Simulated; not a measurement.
# Photoemission of amorphous Si, part 3 of 6

How wide do site differences make the core lines of amorphous Si?

DFT, PBE, plane-wave PAW, scalar-relativistic; PAW set soft_1.

So far. Step 3 (Dynamics at 2800 K): Beyond half the shortest lattice vector, 4.5 Å, g(r) counts periodic images.

### Step 4. Dynamics at 1540 K

A short run with the thermostat set to 1540 K, starting from rest and too brief to equilibrate, lets it settle further; the cutoff and mesh are cut down, since only a plausible structure is wanted.

input.yaml

```yaml
crystal:
  lattice:
    - [9.030263927, 0.0, 0.0]
    - [0.0, 9.030263927, 0.0]
    - [0.0, 0.0, 9.030263927]
  atoms:
    - { symbol: Si, position: [0.0359777338, 0.2485760046, 0.9557106945] }
    - { symbol: Si, position: [0.2138807078, -0.4213060806, 0.6783753183] }
    - { symbol: Si, position: [-0.0658451852, 0.626258894, 0.7767989809] }
    - { symbol: Si, position: [0.2625874464, 0.3687178185, 0.8648710179] }
    - { symbol: Si, position: [0.4216214913, 0.1883667268, 0.2981493156] }
    - { symbol: Si, position: [0.8393574514, 0.4713041235, -0.4373628784] }
    - { symbol: Si, position: [1.1142968889, 0.4126221714, 0.3126665067] }
    - { symbol: Si, position: [0.6907779864, 0.8465619879, -0.0179716364] }
    - { symbol: Si, position: [0.4244355451, 0.1195126396, 0.8406091881] }
    - { symbol: Si, position: [0.8532699353, 0.673673845, 0.1778922314] }
    - { symbol: Si, position: [0.2743765192, 0.9540821216, 1.0429293489] }
    - { symbol: Si, position: [0.3550936461, 0.8154494685, 0.7873663885] }
    - { symbol: Si, position: [0.9702561487, 0.9181625313, 0.282453722] }
    - { symbol: Si, position: [0.005634775, 1.1251406532, 0.5853049382] }
    - { symbol: Si, position: [0.3086707036, 1.0357524841, 0.5613699863] }
    - { symbol: Si, position: [0.8218909853, 0.8601769597, 0.5786932836] }
    - { symbol: Si, position: [0.6623807111, 0.8286457933, 1.2654743282] }
    - { symbol: Si, position: [0.1906210544, 0.1182902254, 0.2349895035] }
    - { symbol: Si, position: [-0.1555546817, 1.2150189733, 0.3789117489] }
    - { symbol: Si, position: [1.1306204329, 0.3459604898, 0.5723192629] }
    - { symbol: Si, position: [0.6010686104, 0.3193939559, 0.7491215987] }
    - { symbol: Si, position: [0.7245792845, 0.4559552818, 0.2586300799] }
    - { symbol: Si, position: [1.0817437786, 0.8402594238, 0.6015425926] }
    - { symbol: Si, position: [0.4817239371, 0.5686216767, 0.6748846568] }
    - { symbol: Si, position: [0.5711936428, 0.6951711975, 1.4545011444] }
    - { symbol: Si, position: [0.2192141922, 0.6100567363, 0.0685785491] }
    - { symbol: Si, position: [0.8087139588, 0.1626038674, 0.7405381786] }
    - { symbol: Si, position: [-0.002574291, 0.8466927505, 0.9867682542] }
    - { symbol: Si, position: [0.5781005273, 0.0667118981, 0.0523353672] }
    - { symbol: Si, position: [-0.4039975175, 1.0326588618, 0.4496644536] }
    - { symbol: Si, position: [0.5950380788, 0.9264711595, 0.7288906161] }
    - { symbol: Si, position: [0.3236866011, 0.3597486764, 0.1160739404] }
    - { symbol: Si, position: [0.6885289817, 0.5550389945, 0.8767991326] }
    - { symbol: Si, position: [-0.0011012761, 0.5607525585, 0.9949701458] }
    - { symbol: Si, position: [0.8352293275, 0.0558704339, 0.0414609382] }
    - { symbol: Si, position: [0.5707453558, 0.3292258785, 0.0780462876] }
kpoints:
  mp_grid: { grid: [1, 1, 1] }
scf:
  occupations: { method: fermi_dirac, width: 0.1 }
  n_extra_bands: 24
hamiltonian:
  xc: pbe
  pseudopotentials: { kind: paw, paw: { folder: soft_1 } }
output:
  forces: true
basis:
  ecutwfc: 320
md:
  timestep: 2.5
  n_steps: 396
  ensemble: nvt_langevin
  temperature: 1540
  seed: 1
```

The run is started by

```bash
dft run input.yaml --threads 8 --pin off --max-ram 23552MiB --backend cpu --events-out ev --progress --plain --runs-dir out
```

Numbers of over 12 decimals in the logs are rounded to 6 here.

Output:

```text
[...]
Crystal: 36 atoms, lattice volume = 736.379 Å³
Basis set: ecut = 320 eV, 9627 PW (Γ), exchange–correlation on 108×108×108 points (8 copies of the dense FFT grid, shifted against one another)
Bands: 96, of which v1, the nominal top of the filled ones, is band 72 counted from 1 (71 counted from 0)
Symmetry: 1 space group operations
k-points: 1
[...]
SCF iter   1: F=—  HF=-22872.072299 eV  |F-HF|=—  |Δ(HF+E_count)|=         —  Δρ=2.90e-2  dr2=1.13e1  ethr=3.10e-3  ⟨swp⟩=9.0  Hψ=516  notcnv=0
[...]
SCF iter  12: F=-22869.503717 eV  HF=-22869.503717 eV  |F-HF|=2.76e-9  |Δ(HF+E_count)|=   2.67e-8  Δρ=4.95e-7  dr2=6.06e-9  ethr=2.50e-11  ⟨swp⟩=5.0  Hψ=318  notcnv=0
SCF 1 converged in 12 iterations: F = -22869.503717 eV  dr2 = 6.06e-9
[...]
md step     0: t =     0.00 fs  T =     0.0 K  F+E_penalty+E_count = -22869.50371661 eV  E_kin = 0.000000 eV  (12 SCF iters)
[...]
SCF iter   1: F=—  HF=-22869.593340 eV  |F-HF|=—  |Δ(HF+E_count)|=         —  Δρ=2.60e-4  dr2=9.31e-4  ethr=3.92e-7  ⟨swp⟩=3.0  Hψ=519  notcnv=0
eigensolver tolerance schedule calibrated: the retry pair's looser diagonalisation under-reported the residual by θ = 0.39 (0.10/decade); ethr = c·dr2/N_el runs at the constant in force after the calibration composes with the one it found (an armed cap, an earlier calibration), c = 9.8e-2
[...]
SCF iter   2: F=—  HF=-22869.593167 eV  |F-HF|=—  |Δ(HF+E_count)|=   1.73e-4  Δρ=1.42e-4  dr2=2.29e-4  ethr=3.92e-7  ⟨swp⟩=2.0  Hψ=144  notcnv=0
[...]
SCF iter   6: F=-22869.593131 eV  HF=-22869.593131 eV  |F-HF|=2.05e-9  |Δ(HF+E_count)|=   2.03e-8  Δρ=8.68e-7  dr2=1.13e-8  ethr=2.45e-11  ⟨swp⟩=4.0  Hψ=317  notcnv=0
SCF 2 converged in 6 iterations: F = -22869.593131 eV  dr2 = 1.13e-8
md step     1: t =     2.50 fs  T =    88.0 K  F+E_penalty+E_count = -22869.59313050 eV  E_kin = 0.409358 eV  (6 SCF iters)
[...]
SCF iter   7: F=-22869.872789 eV  HF=-22869.872789 eV  |F-HF|=2.91e-9  |Δ(HF+E_count)|=   3.67e-8  Δρ=4.72e-7  dr2=6.20e-9  ethr=1.37e-11  ⟨swp⟩=5.0  Hψ=318  notcnv=0
SCF 3 converged in 7 iterations: F = -22869.872789 eV  dr2 = 6.20e-9
md step     2: t =     5.00 fs  T =   244.2 K  F+E_penalty+E_count = -22869.87278940 eV  E_kin = 1.136423 eV  (7 SCF iters)
[... from here on, the SCF cycles and remarks between the steps are left out ...]
md step     3: t =     7.50 fs  T =   378.8 K  F+E_penalty+E_count = -22870.30927591 eV  E_kin = 1.762796 eV  (7 SCF iters)
md step     4: t =    10.00 fs  T =   518.3 K  F+E_penalty+E_count = -22870.83105245 eV  E_kin = 2.411797 eV  (8 SCF iters)
md step     5: t =    12.50 fs  T =   772.2 K  F+E_penalty+E_count = -22871.38532615 eV  E_kin = 3.593539 eV  (7 SCF iters)
md step     6: t =    15.00 fs  T =   930.4 K  F+E_penalty+E_count = -22871.93695841 eV  E_kin = 4.329551 eV  (6 SCF iters)
md step     7: t =    17.50 fs  T =  1046.1 K  F+E_penalty+E_count = -22872.44812524 eV  E_kin = 4.867980 eV  (7 SCF iters)
md step     8: t =    20.00 fs  T =  1200.1 K  F+E_penalty+E_count = -22872.88586622 eV  E_kin = 5.584418 eV  (6 SCF iters)
md step     9: t =    22.50 fs  T =  1266.3 K  F+E_penalty+E_count = -22873.22463173 eV  E_kin = 5.892765 eV  (6 SCF iters)
md step    10: t =    25.00 fs  T =  1256.9 K  F+E_penalty+E_count = -22873.43932407 eV  E_kin = 5.848836 eV  (8 SCF iters)
md step    11: t =    27.50 fs  T =  1375.0 K  F+E_penalty+E_count = -22873.56265996 eV  E_kin = 6.398334 eV  (6 SCF iters)
md step    12: t =    30.00 fs  T =  1404.3 K  F+E_penalty+E_count = -22873.58705434 eV  E_kin = 6.534612 eV  (7 SCF iters)
md step    13: t =    32.50 fs  T =  1332.7 K  F+E_penalty+E_count = -22873.49061313 eV  E_kin = 6.201393 eV  (7 SCF iters)
md step    14: t =    35.00 fs  T =  1300.8 K  F+E_penalty+E_count = -22873.31509586 eV  E_kin = 6.053036 eV  (7 SCF iters)
md step    15: t =    37.50 fs  T =  1323.0 K  F+E_penalty+E_count = -22873.09333593 eV  E_kin = 6.156325 eV  (7 SCF iters)
md step    16: t =    40.00 fs  T =  1275.5 K  F+E_penalty+E_count = -22872.85423033 eV  E_kin = 5.935518 eV  (6 SCF iters)
md step    17: t =    42.50 fs  T =  1284.4 K  F+E_penalty+E_count = -22872.63655145 eV  E_kin = 5.976985 eV  (7 SCF iters)
md step    18: t =    45.00 fs  T =  1278.4 K  F+E_penalty+E_count = -22872.44518493 eV  E_kin = 5.948906 eV  (7 SCF iters)
md step    19: t =    47.50 fs  T =  1244.2 K  F+E_penalty+E_count = -22872.32593787 eV  E_kin = 5.789649 eV  (6 SCF iters)
md step    20: t =    50.00 fs  T =  1224.5 K  F+E_penalty+E_count = -22872.32066559 eV  E_kin = 5.698085 eV  (9 SCF iters)
md step    21: t =    52.50 fs  T =  1307.3 K  F+E_penalty+E_count = -22872.40353974 eV  E_kin = 6.083493 eV  (7 SCF iters)
md step    22: t =    55.00 fs  T =  1465.0 K  F+E_penalty+E_count = -22872.58297089 eV  E_kin = 6.816940 eV  (7 SCF iters)
md step    23: t =    57.50 fs  T =  1426.4 K  F+E_penalty+E_count = -22872.80155928 eV  E_kin = 6.637442 eV  (7 SCF iters)
md step    24: t =    60.00 fs  T =  1414.3 K  F+E_penalty+E_count = -22872.98020138 eV  E_kin = 6.581287 eV  (7 SCF iters)
md step    25: t =    62.50 fs  T =  1504.8 K  F+E_penalty+E_count = -22873.15983915 eV  E_kin = 7.002604 eV  (7 SCF iters)
md step    26: t =    65.00 fs  T =  1570.3 K  F+E_penalty+E_count = -22873.37136233 eV  E_kin = 7.307053 eV  (7 SCF iters)
md step    27: t =    67.50 fs  T =  1674.1 K  F+E_penalty+E_count = -22873.60438456 eV  E_kin = 7.790153 eV  (7 SCF iters)
md step    28: t =    70.00 fs  T =  1747.0 K  F+E_penalty+E_count = -22873.81045262 eV  E_kin = 8.129265 eV  (7 SCF iters)
md step    29: t =    72.50 fs  T =  1802.6 K  F+E_penalty+E_count = -22873.94228909 eV  E_kin = 8.388342 eV  (7 SCF iters)
md step    30: t =    75.00 fs  T =  1939.9 K  F+E_penalty+E_count = -22874.00753794 eV  E_kin = 9.026854 eV  (9 SCF iters)
md step    31: t =    77.50 fs  T =  1995.2 K  F+E_penalty+E_count = -22874.04382636 eV  E_kin = 9.284370 eV  (7 SCF iters)
md step    32: t =    80.00 fs  T =  1857.8 K  F+E_penalty+E_count = -22874.06619893 eV  E_kin = 8.645104 eV  (7 SCF iters)
md step    33: t =    82.50 fs  T =  2061.7 K  F+E_penalty+E_count = -22874.10598850 eV  E_kin = 9.593899 eV  (7 SCF iters)
md step    34: t =    85.00 fs  T =  2082.9 K  F+E_penalty+E_count = -22874.13703971 eV  E_kin = 9.692598 eV  (7 SCF iters)
md step    35: t =    87.50 fs  T =  2120.5 K  F+E_penalty+E_count = -22874.17118412 eV  E_kin = 9.867452 eV  (7 SCF iters)
md step    36: t =    90.00 fs  T =  2118.0 K  F+E_penalty+E_count = -22874.20395714 eV  E_kin = 9.855979 eV  (7 SCF iters)
md step    37: t =    92.50 fs  T =  2076.3 K  F+E_penalty+E_count = -22874.18551293 eV  E_kin = 9.661615 eV  (6 SCF iters)
md step    38: t =    95.00 fs  T =  2082.8 K  F+E_penalty+E_count = -22874.12541964 eV  E_kin = 9.692025 eV  (7 SCF iters)
md step    39: t =    97.50 fs  T =  2056.9 K  F+E_penalty+E_count = -22874.01535109 eV  E_kin = 9.571589 eV  (6 SCF iters)
[...]
md step    64: t =   160.00 fs  T =  1571.8 K  F+E_penalty+E_count = -22874.64382395 eV  E_kin = 7.314124 eV  (7 SCF iters)
md step    65: t =   162.50 fs  T =  1637.2 K  F+E_penalty+E_count = -22874.61971362 eV  E_kin = 7.618705 eV  (7 SCF iters)
md step    66: t =   165.00 fs  T =  1576.8 K  F+E_penalty+E_count = -22874.58318985 eV  E_kin = 7.337298 eV  (6 SCF iters)
md step    67: t =   167.50 fs  T =  1565.1 K  F+E_penalty+E_count = -22874.53950319 eV  E_kin = 7.282936 eV  (7 SCF iters)
md step    68: t =   170.00 fs  T =  1527.7 K  F+E_penalty+E_count = -22874.51269398 eV  E_kin = 7.109067 eV  (7 SCF iters)
md step    69: t =   172.50 fs  T =  1548.0 K  F+E_penalty+E_count = -22874.48351106 eV  E_kin = 7.203527 eV  (7 SCF iters)
md step    70: t =   175.00 fs  T =  1574.2 K  F+E_penalty+E_count = -22874.41132523 eV  E_kin = 7.325409 eV  (8 SCF iters)
md step    71: t =   177.50 fs  T =  1587.6 K  F+E_penalty+E_count = -22874.30920209 eV  E_kin = 7.387498 eV  (7 SCF iters)
md step    72: t =   180.00 fs  T =  1590.3 K  F+E_penalty+E_count = -22874.17995374 eV  E_kin = 7.400376 eV  (7 SCF iters)
md step    73: t =   182.50 fs  T =  1570.7 K  F+E_penalty+E_count = -22873.97010098 eV  E_kin = 7.309128 eV  (6 SCF iters)
md step    74: t =   185.00 fs  T =  1417.0 K  F+E_penalty+E_count = -22873.67980678 eV  E_kin = 6.593937 eV  (7 SCF iters)
SCF iter   1: F=—  HF=-22873.385218 eV  |F-HF|=—  |Δ(HF+E_count)|=         —  Δρ=3.17e-4  dr2=1.27e-3  ethr=1.04e-5  ⟨swp⟩=5.0  Hψ=264  notcnv=0
[...]
SCF iter   6: F=-22873.385091 eV  HF=-22873.385091 eV  |F-HF|=1.73e-8  |Δ(HF+E_count)|=   2.04e-8  Δρ=1.14e-6  dr2=2.87e-8  ethr=2.50e-11  ⟨swp⟩=5.0  Hψ=372  notcnv=0
SCF 76 converged in 6 iterations: F = -22873.385091 eV  dr2 = 2.87e-8
md step    75: t =   187.50 fs  T =  1431.7 K  F+E_penalty+E_count = -22873.38509109 eV  E_kin = 6.662240 eV  (6 SCF iters)
SCF iter   1: F=—  HF=-22873.127386 eV  |F-HF|=—  |Δ(HF+E_count)|=         —  Δρ=2.90e-4  dr2=1.19e-3  ethr=8.79e-6  ⟨swp⟩=6.0  Hψ=282  notcnv=0
[...]
SCF iter   6: F=—  HF=-22873.127315 eV  |F-HF|=—  |Δ(HF+E_count)|=   3.49e-8  Δρ=1.30e-6  dr2=4.17e-8  ethr=2.50e-11  ⟨swp⟩=5.0  Hψ=370
```

Wall time 5.3 min (8 threads of Arm Neoverse V1, shared host); peak memory 0.49 GiB; 34 min of CPU time.

Rows from the run:

```tsv
time (fs)	T (K)	potential (meV/atom)
0.0	0	0.0
65.0	1570	-107.4
132.5	1857	-130.6
197.5	1563	-92.1
265.0	1621	-124.3
330.0	1592	-160.7
395.0	1678	-152.6
462.5	1576	-194.6
527.5	1475	-158.7
595.0	1422	-134.6
660.0	1521	-141.6
725.0	1226	-141.7
792.5	1500	-162.9
857.5	1133	-157.5
925.0	1441	-190.3
990.0	1441	-185.2
```

Mean square displacement at the end: Si 4.3 Å².

Positions (Å) and forces (eV/Å) at 990.0 fs:

```xyz
36
Lattice="9.030 0.000 0.000 0.000 9.030 0.000 0.000 0.000 9.030" Properties=species:S:1:pos:R:3:forces:R:3 pbc="T T T"
Si   -0.840    2.829    7.810   -1.173    0.238   -0.872
Si    1.197   -3.490    6.679    0.257   -0.104    0.420
Si    1.513    8.667    6.941    0.142    0.609    0.146
Si    1.264    2.261    6.218   -0.610   -1.859    0.979
Si    1.498    0.205    4.284    0.442   -0.069    0.072
Si    9.537    4.712   -6.793   -0.399    0.411    0.066
Si    8.491    2.682    1.211   -0.165   -0.504    0.589
Si    3.572    4.980   -0.085    0.202    0.122    0.675
Si    1.458    3.234    8.633    0.756   -0.085    0.957
Si    6.491    6.028   -0.141   -1.502   -3.390   -0.150
Si    0.670    9.425    9.172   -0.091   -0.032    0.004
Si    3.792    7.773    6.707    0.039    0.454    0.437
Si    9.156    7.276    3.050    0.863    0.228   -1.014
Si   -0.133   12.951    5.400   -1.352    0.177   -0.315
Si    3.257   12.098    5.633    0.627    0.534   -1.480
Si    6.802    7.165    6.594    1.484    2.675    0.122
Si    6.777    7.711   11.557    0.122   -0.647    1.802
Si   -0.393    1.237    3.213   -0.694    0.104   -0.144
Si   -2.515   11.004    4.664    0.142    0.222    0.722
Si   10.731    2.823    3.422   -0.340    0.738   -0.008
Si    5.277    3.348    6.655    2.227   -1.122   -0.059
Si    7.062    5.262    2.280   -0.774   -0.952    0.443
Si    9.284    7.389    5.446   -1.226   -0.469    1.043
Si    3.724    5.302    6.486   -0.843    1.080    0.221
Si    6.289    5.359   14.573   -0.892   -2.682   -1.840
Si    2.024    7.542    0.985   -0.133    0.598   -0.156
Si    6.375    0.912    7.883   -0.361    0.185   -0.392
Si   -1.674    7.990    9.080    2.125    2.797    0.051
Si    3.597    1.698   -0.230    0.126    0.505    0.228
Si   -3.452    8.756    5.284    0.660    0.033    0.295
Si    4.431    7.687    9.267   -0.588   -0.424   -0.926
Si    3.644    3.232    1.823   -1.789   -0.705   -2.715
Si    5.991    3.432    9.195   -0.003    0.099    0.176
Si    0.453    6.104    9.101   -0.106   -1.118   -0.946
Si    5.762    0.363    1.336   -0.324    1.859   -0.089
Si    5.274    3.450    3.236    3.152    0.494    1.662
```

From the last frames. The pair distribution g(r), Si–Si by r; read off at these points:

```tsv
r (Å)	pair distribution g(r), Si–Si
0.04	0
0.26	0
0.41	0
0.64	0
0.86	0
1.09	0
1.24	0
1.46	0
1.69	0
1.91	0
2.06	0
2.29	0.605
2.51	2.70
2.66	1.79
2.89	0.777
3.11	0.793
3.19	1.32
3.34	0.947
3.49	0.954
3.71	0.897
3.94	0.972
4.09	1.26
4.31	1.11
4.54	0.915
4.76	0.857
4.91	0.824
5.14	0.965
5.29	1.26
5.36	0.970
5.44	1.25
5.59	0.869
5.74	1.10
5.96	1.12
```

Beyond half the shortest lattice vector, 4.5 Å, g(r) counts periodic images.

A gap read on the k-mesh alone can miss the band edges.

Numbers from this step:

```yaml
free_energy: -22876.1704 eV
energy_at_zero_smearing: -22876.0551 eV
smearing_term_ts: 0.2306 eV
fermi_energy: 6.026 eV
gap_on_the_k_mesh: 0.3304 eV
```

[end of part 3 of 6]

[Logs are printed without paths, hosts, clocks, repeated set-up lines and the standing remarks that a program may print on its own settings, such as how far it seeks lower states.]

[Hosts, paths, dates, database ids (printed as entryN), source tags and the programs' standing remarks are cut or masked in the printed files.]

[Maps of the electrostatic potential energy from the program leave out the sawtooth potential of an applied field or a dipole correction, so their vacuum need not be flat; work functions include it.]
